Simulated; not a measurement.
## Neighbourhoods of single atoms in random diamond-structure alloy of Si and Ge (64 atoms)

The cell holds 64 atoms: 33 Si and 31 Ge. Cell: a = 11.082 Å, b = 11.082 Å, c = 11.082 Å, α = 90.0°, β = 90.0°, γ = 90.0°. It derives from Si (diamond-structure) and Ge, repeated 2×2×2. Diamond-structure Si, 2 x 2 x 2 conventional cells, 31 of 64 Si sites given to Ge at random (x = 0.484), lattice by Vegard's rule (a = 5.541 Å); minimised with a classical potential.

Computed with an electronic-structure code: Kohn-Sham DFT, PBE, PAW (set soft_2), plane waves; cutoff 420 eV, Γ point, gaussian smearing of 0.025 eV. Geometry: the geometry as built.

The whole cell was solved; only parts of it are printed.

Local excerpt of 46 atoms (numbers count through the whole input) about Ge4, which bears the longest force; x, y, z are measured from there.

| atom | x | y | z | distance (Å) | bonds | intrinsic-atomic-orbital charge (e) | Fx | Fy | Fz (eV/Å) |
| --- | --- | --- | --- | --- | --- | --- | --- | --- | --- |
| Ge4 | 0.00 | 0.00 | 0.00 | 0.00 | 4 | -0.04 | 0.021 | -0.168 | -0.016 |
| Si3 | -1.37 | -1.36 | -1.41 | 2.39 | 4 | 0.06 | 0.010 | -0.026 | -0.027 |
| Si15 | 1.39 | -1.38 | 1.39 | 2.40 | 4 | 0.05 | -0.021 | -0.039 | 0.050 |
| Ge21 | 1.40 | 1.43 | -1.39 | 2.44 | 4 | -0.02 | 0.053 | -0.063 | -0.061 |
| Ge25 | -1.40 | 1.42 | 1.40 | 2.44 | 4 | -0.02 | -0.058 | -0.081 | 0.064 |
| Si10 | 0.01 | -2.70 | 2.77 | 3.87 | 4 | 0.07 | 0.061 | 0.004 | -0.078 |
| Ge38 | -2.78 | -2.70 | -0.02 | 3.88 | 4 | -0.07 | -0.033 | 0.062 | -0.086 |
| Si6 | 2.75 | -2.74 | 0.02 | 3.88 | 4 | 0.01 | -0.077 | -0.023 | 0.052 |
| Si2 | 0.00 | -2.72 | -2.77 | 3.88 | 4 | 0.00 | -0.050 | 0.069 | 0.062 |
| Ge16 | 2.74 | 0.05 | 2.77 | 3.90 | 4 | -0.05 | -0.144 | -0.014 | -0.014 |
| Si8 | 2.76 | 0.03 | -2.78 | 3.92 | 4 | 0.07 | -0.069 | -0.001 | 0.002 |
| Ge40 | -2.78 | 0.03 | -2.76 | 3.92 | 4 | -0.07 | -0.048 | -0.088 | 0.044 |
| Si48 | -2.81 | 0.05 | 2.79 | 3.96 | 4 | 0.04 | -0.074 | 0.050 | -0.019 |
| Ge26 | 0.03 | 2.84 | 2.78 | 3.97 | 4 | -0.04 | 0.111 | 0.002 | 0.027 |
| Ge54 | -2.80 | 2.82 | -0.02 | 3.97 | 4 | -0.02 | -0.097 | -0.063 | -0.062 |
| Ge22 | 2.78 | 2.85 | 0.02 | 3.98 | 4 | -0.02 | -0.047 | 0.070 | 0.063 |
| Ge18 | 0.01 | 2.85 | -2.79 | 3.99 | 4 | -0.02 | 0.088 | 0.070 | -0.096 |
| Si5 | 1.37 | -4.07 | -1.37 | 4.51 | 4 | 0.03 | -0.005 | -0.026 | 0.053 |
| Ge9 | -1.35 | -4.08 | 1.38 | 4.52 | 4 | -0.05 | 0.155 | 0.009 | 0.004 |
| Si7 | 1.36 | -1.33 | -4.12 | 4.54 | 4 | 0.03 | 0.027 | 0.040 | -0.012 |
| Ge35 | 4.15 | -1.33 | -1.36 | 4.56 | 4 | -0.07 | -0.049 | 0.060 | 0.057 |
| Si47 | -4.15 | -1.30 | 1.38 | 4.57 | 4 | 0.05 | 0.017 | 0.067 | -0.014 |
| Ge11 | -1.39 | -1.34 | 4.17 | 4.59 | 4 | -0.09 | 0.012 | 0.022 | -0.031 |
| Ge17 | -1.38 | 1.42 | -4.17 | 4.62 | 4 | -0.02 | 0.072 | -0.059 | -0.070 |
| Si29 | 1.37 | 1.42 | 4.18 | 4.62 | 4 | 0.07 | -0.009 | -0.046 | 0.002 |
| Si53 | -4.19 | 1.43 | -1.39 | 4.64 | 4 | 0.04 | -0.020 | 0.005 | -0.008 |
| Ge57 | 4.19 | 1.44 | 1.40 | 4.64 | 4 | -0.05 | 0.135 | 0.003 | 0.036 |
| Si31 | 1.39 | 4.26 | 1.39 | 4.69 | 4 | 0.04 | 0.049 | 0.052 | -0.023 |
| Ge19 | -1.39 | 4.26 | -1.39 | 4.69 | 4 | -0.05 | 0.027 | 0.127 | -0.001 |
| Si20 | 0.04 | -5.46 | 0.00 | 5.46 | 4 | 0.05 | 0.035 | 0.027 | 0.007 |
| Si36 | -5.51 | 0.06 | 0.00 | 5.51 | 4 | 0.05 | 0.030 | 0.055 | 0.017 |
| Si12 | 0.03 | 0.04 | -5.53 | 5.53 | 4 | 0.05 | 0.036 | 0.041 | 0.027 |
| Si12 | 0.03 | 0.04 | 5.55 | 5.55 | 4 | 0.05 | 0.036 | 0.041 | 0.027 |
| Si36 | 5.57 | 0.06 | 0.00 | 5.57 | 4 | 0.05 | 0.030 | 0.055 | 0.017 |
| Si20 | 0.04 | 5.62 | 0.00 | 5.62 | 4 | 0.05 | 0.035 | 0.027 | 0.007 |
| Si1 | -1.39 | -4.09 | -4.14 | 5.98 | 4 | 0.00 | -0.019 | -0.024 | -0.007 |
| Si41 | 4.14 | -4.11 | 1.36 | 5.99 | 4 | 0.02 | -0.039 | -0.045 | -0.056 |
| Ge13 | 1.37 | -4.11 | 4.15 | 6.00 | 4 | -0.06 | -0.065 | -0.047 | -0.059 |
| Si37 | -4.15 | -4.13 | -1.38 | 6.02 | 4 | 0.05 | -0.010 | -0.023 | 0.004 |
| Si39 | -4.13 | -1.36 | -4.17 | 6.02 | 4 | 0.07 | 0.038 | -0.009 | -0.007 |
| Ge49 | 4.17 | 1.45 | -4.12 | 6.03 | 4 | -0.04 | 0.010 | -0.014 | 0.109 |
| Si61 | -4.16 | 1.44 | 4.13 | 6.03 | 4 | 0.04 | -0.017 | 0.014 | -0.062 |
| Ge43 | 4.16 | -1.34 | 4.16 | 6.04 | 4 | 0.00 | -0.005 | 0.018 | 0.015 |
| Si23 | 1.37 | 4.25 | -4.17 | 6.11 | 4 | 0.07 | -0.073 | 0.061 | -0.006 |
| Ge27 | -1.37 | 4.24 | 4.19 | 6.12 | 4 | -0.03 | 0.065 | 0.065 | 0.106 |
| Ge51 | 4.19 | 4.24 | -1.39 | 6.12 | 4 | -0.05 | 0.131 | 0.028 | 0.007 |

The column of bonds counts only the pairs Si-Si within 2.77 Å, Si-Ge within 2.83 Å, Ge-Ge within 2.83 Å; other neighbours, such as metal atoms beside each other in a compound, aren't counted, and periodic images can show an atom twice.

A closer look about Ge11, whose charge lies farthest from its element's mean: 22 atoms, nearest first, numbered in the order of the input, with positions taken from that point.

| atom | x | y | z | distance (Å) | bonds | intrinsic-atomic-orbital charge (e) | Fx | Fy | Fz (eV/Å) |
| --- | --- | --- | --- | --- | --- | --- | --- | --- | --- |
| Ge11 | 0.00 | 0.00 | 0.00 | 0.00 | 4 | -0.09 | 0.012 | 0.022 | -0.031 |
| Si10 | 1.40 | -1.36 | -1.40 | 2.40 | 4 | 0.07 | 0.061 | 0.004 | -0.078 |
| Si12 | 1.42 | 1.37 | 1.38 | 2.41 | 4 | 0.05 | 0.036 | 0.041 | 0.027 |
| Si46 | -1.37 | -1.40 | 1.40 | 2.41 | 4 | 0.01 | -0.060 | 0.000 | 0.042 |
| Si48 | -1.42 | 1.38 | -1.38 | 2.41 | 4 | 0.04 | -0.074 | 0.050 | -0.019 |
| Si39 | -2.74 | -0.03 | 2.75 | 3.88 | 4 | 0.07 | 0.038 | -0.009 | -0.007 |
| Ge17 | 0.01 | 2.76 | 2.74 | 3.89 | 4 | -0.02 | 0.072 | -0.059 | -0.070 |
| Ge25 | -0.01 | 2.75 | -2.76 | 3.90 | 4 | -0.02 | -0.058 | -0.081 | 0.064 |
| Si45 | -2.76 | -2.75 | 0.04 | 3.90 | 4 | 0.05 | 0.025 | -0.037 | 0.051 |
| Si29 | 2.76 | 2.76 | 0.01 | 3.90 | 4 | 0.07 | -0.009 | -0.046 | 0.002 |
| Si1 | 0.00 | -2.75 | 2.78 | 3.91 | 4 | 0.00 | -0.019 | -0.024 | -0.007 |
| Ge9 | 0.04 | -2.75 | -2.78 | 3.91 | 4 | -0.05 | 0.155 | 0.009 | 0.004 |
| Ge13 | 2.76 | -2.78 | -0.02 | 3.92 | 4 | -0.06 | -0.065 | -0.047 | -0.059 |
| Si7 | 2.75 | 0.01 | 2.79 | 3.92 | 4 | 0.03 | 0.027 | 0.040 | -0.012 |
| Si61 | -2.77 | 2.78 | -0.04 | 3.92 | 4 | 0.04 | -0.017 | 0.014 | -0.062 |
| Si47 | -2.76 | 0.03 | -2.79 | 3.92 | 4 | 0.05 | 0.017 | 0.067 | -0.014 |
| Si15 | 2.78 | -0.04 | -2.78 | 3.93 | 4 | 0.05 | -0.021 | -0.039 | 0.050 |
| Ge44 | -4.11 | 1.39 | 1.38 | 4.55 | 4 | -0.04 | 0.146 | -0.020 | -0.031 |
| Ge64 | -1.39 | -4.12 | -1.37 | 4.56 | 4 | -0.02 | -0.053 | 0.054 | 0.086 |
| Ge16 | 4.13 | 1.38 | -1.40 | 4.57 | 4 | -0.05 | -0.144 | -0.014 | -0.014 |
| Si28 | 1.38 | -4.12 | 1.42 | 4.57 | 4 | 0.04 | 0.021 | -0.061 | 0.031 |
| Si2 | 1.39 | -1.39 | 4.14 | 4.58 | 4 | 0.00 | -0.050 | 0.069 | 0.062 |

The column of bonds counts only the pairs Si-Si within 2.77 Å, Si-Ge within 2.83 Å, Ge-Ge within 2.83 Å; other neighbours, such as metal atoms beside each other in a compound, aren't counted, and periodic images can show an atom twice.

Local excerpt of 46 atoms (numbers count through the whole input) about Si39, picked at random; x, y, z are measured from there.

| atom | x | y | z | distance (Å) | bonds | intrinsic-atomic-orbital charge (e) | Fx | Fy | Fz (eV/Å) |
| --- | --- | --- | --- | --- | --- | --- | --- | --- | --- |
| Si39 | 0.00 | 0.00 | 0.00 | 0.00 | 4 | 0.07 | 0.038 | -0.009 | -0.007 |
| Si46 | 1.36 | -1.38 | -1.35 | 2.36 | 4 | 0.01 | -0.060 | 0.000 | 0.042 |
| Ge40 | 1.34 | 1.39 | 1.41 | 2.39 | 4 | -0.07 | -0.048 | -0.088 | 0.044 |
| Ge44 | -1.37 | 1.42 | -1.37 | 2.40 | 4 | -0.04 | 0.146 | -0.020 | -0.031 |
| Ge34 | -1.40 | -1.37 | 1.39 | 2.40 | 4 | -0.06 | 0.066 | -0.088 | -0.098 |
| Si45 | -0.03 | -2.72 | -2.71 | 3.84 | 4 | 0.05 | 0.025 | -0.037 | 0.051 |
| Si1 | 2.74 | -2.72 | 0.03 | 3.86 | 4 | 0.00 | -0.019 | -0.024 | -0.007 |
| Ge11 | 2.74 | 0.03 | -2.75 | 3.88 | 4 | -0.09 | 0.012 | 0.022 | -0.031 |
| Si3 | 2.75 | 0.00 | 2.76 | 3.90 | 4 | 0.06 | 0.010 | -0.026 | -0.027 |
| Si33 | -2.78 | -2.75 | 0.00 | 3.91 | 4 | 0.06 | 0.026 | -0.029 | -0.036 |
| Ge17 | 2.75 | 2.78 | 0.00 | 3.91 | 4 | -0.02 | 0.072 | -0.059 | -0.070 |
| Si37 | -0.03 | -2.76 | 2.78 | 3.92 | 4 | 0.05 | -0.010 | -0.023 | 0.004 |
| Ge43 | -2.80 | 0.03 | -2.75 | 3.92 | 4 | 0.00 | -0.005 | 0.018 | 0.015 |
| Si53 | -0.06 | 2.79 | 2.77 | 3.94 | 4 | 0.04 | -0.020 | 0.005 | -0.008 |
| Si61 | -0.03 | 2.81 | -2.78 | 3.96 | 4 | 0.04 | -0.017 | 0.014 | -0.062 |
| Ge49 | -2.79 | 2.81 | 0.05 | 3.96 | 4 | -0.04 | 0.010 | -0.014 | 0.109 |
| Ge35 | -2.81 | 0.03 | 2.81 | 3.97 | 4 | -0.07 | -0.049 | 0.060 | 0.057 |
| Si56 | 1.34 | -4.09 | 1.38 | 4.52 | 4 | 0.02 | -0.038 | -0.006 | 0.037 |
| Si60 | -1.39 | -4.10 | -1.35 | 4.54 | 4 | 0.02 | -0.014 | 0.044 | 0.057 |
| Si48 | 1.32 | 1.41 | -4.13 | 4.56 | 4 | 0.04 | -0.074 | 0.050 | -0.019 |
| Ge38 | 1.34 | -1.34 | 4.15 | 4.56 | 4 | -0.07 | -0.033 | 0.062 | -0.086 |
| Si2 | 4.12 | -1.36 | 1.40 | 4.56 | 4 | 0.00 | -0.050 | 0.069 | 0.062 |
| Si12 | 4.16 | 1.40 | -1.37 | 4.59 | 4 | 0.05 | 0.036 | 0.041 | 0.027 |
| Ge42 | -1.40 | -1.37 | -4.16 | 4.60 | 4 | -0.06 | 0.042 | -0.025 | -0.034 |
| Ge14 | -4.19 | -1.36 | -1.33 | 4.60 | 4 | -0.05 | 0.014 | -0.002 | 0.133 |
| Ge62 | 1.31 | 4.20 | -1.36 | 4.61 | 4 | -0.05 | -0.126 | 0.005 | -0.023 |
| Si36 | -1.39 | 1.42 | 4.17 | 4.62 | 4 | 0.05 | 0.030 | 0.055 | 0.017 |
| Si8 | -4.19 | 1.39 | 1.39 | 4.63 | 4 | 0.07 | -0.069 | -0.001 | 0.002 |
| Si50 | -1.38 | 4.20 | 1.41 | 4.64 | 4 | 0.04 | 0.026 | 0.002 | 0.036 |
| Si55 | -0.05 | -5.47 | 0.04 | 5.47 | 4 | 0.03 | 0.007 | -0.002 | 0.001 |
| Si7 | 5.49 | 0.04 | 0.05 | 5.49 | 4 | 0.03 | 0.027 | 0.040 | -0.012 |
| Si47 | -0.03 | 0.06 | -5.53 | 5.53 | 4 | 0.05 | 0.017 | 0.067 | -0.014 |
| Si47 | -0.03 | 0.06 | 5.55 | 5.55 | 4 | 0.05 | 0.017 | 0.067 | -0.014 |
| Si7 | -5.59 | 0.04 | 0.05 | 5.59 | 4 | 0.03 | 0.027 | 0.040 | -0.012 |
| Si55 | -0.05 | 5.61 | 0.04 | 5.61 | 4 | 0.03 | 0.007 | -0.002 | 0.001 |
| Si28 | 4.12 | -4.09 | -1.33 | 5.96 | 4 | 0.04 | 0.021 | -0.061 | 0.031 |
| Ge64 | 1.34 | -4.09 | -4.12 | 5.96 | 4 | -0.02 | -0.053 | 0.054 | 0.086 |
| Si52 | -1.42 | -4.07 | 4.17 | 6.00 | 4 | 0.04 | -0.004 | 0.000 | -0.033 |
| Si10 | 4.14 | -1.33 | -4.15 | 6.01 | 4 | 0.07 | 0.061 | 0.004 | -0.078 |
| Ge4 | 4.13 | 1.36 | 4.17 | 6.02 | 4 | -0.04 | 0.021 | -0.168 | -0.016 |
| Ge24 | -4.20 | -4.09 | 1.39 | 6.02 | 4 | -0.07 | -0.046 | 0.036 | -0.084 |
| Si58 | -1.40 | 4.18 | -4.12 | 6.03 | 4 | 0.06 | 0.058 | -0.058 | -0.001 |
| Ge54 | 1.33 | 4.18 | 4.15 | 6.04 | 4 | -0.02 | -0.097 | -0.063 | -0.062 |
| Ge18 | 4.14 | 4.22 | 1.38 | 6.07 | 4 | -0.02 | 0.088 | 0.070 | -0.096 |
| Ge16 | -4.22 | 1.41 | -4.14 | 6.08 | 4 | -0.05 | -0.144 | -0.014 | -0.014 |
| Si6 | -4.20 | -1.37 | 4.19 | 6.09 | 4 | 0.01 | -0.077 | -0.023 | 0.052 |

The column of bonds counts only the pairs Si-Si within 2.77 Å, Si-Ge within 2.83 Å, Ge-Ge within 2.83 Å; other neighbours, such as metal atoms beside each other in a compound, aren't counted, and periodic images can show an atom twice.

Length of the force by element:

| element | coordination | atoms | mean length of the force (eV/Å) | spread | least | most |
| --- | --- | --- | --- | --- | --- | --- |
| Ge | all | 31 | 0.120 | 0.0324 | 0.0242 | 0.171 |
| Si | all | 33 | 0.0621 | 0.0237 | 0.0079 | 0.105 |

Intrinsic-atomic-orbital charges by element:

| element | coordination | atoms | mean charge (e) | spread | least | most |
| --- | --- | --- | --- | --- | --- | --- |
| Ge | all | 31 | -0.0443 | 0.0207 | -0.0929 | 9.0e-4 |
| Si | all | 33 | 0.0417 | 0.0195 | -0.0031 | 0.0735 |

Only the Γ point is sampled, in a cell whose shortest periodic width is 11 Å.

Run time: 16 s on 4 threads of Arm Neoverse V2, shared host (SCF and DOS, PBE, Si33Ge31, 64 atoms, k-mesh 1×1×1, cutoff 420 eV).

[Hosts, paths, dates, database ids (printed as entryN), source tags and the programs' standing remarks are cut or masked in the printed files.]
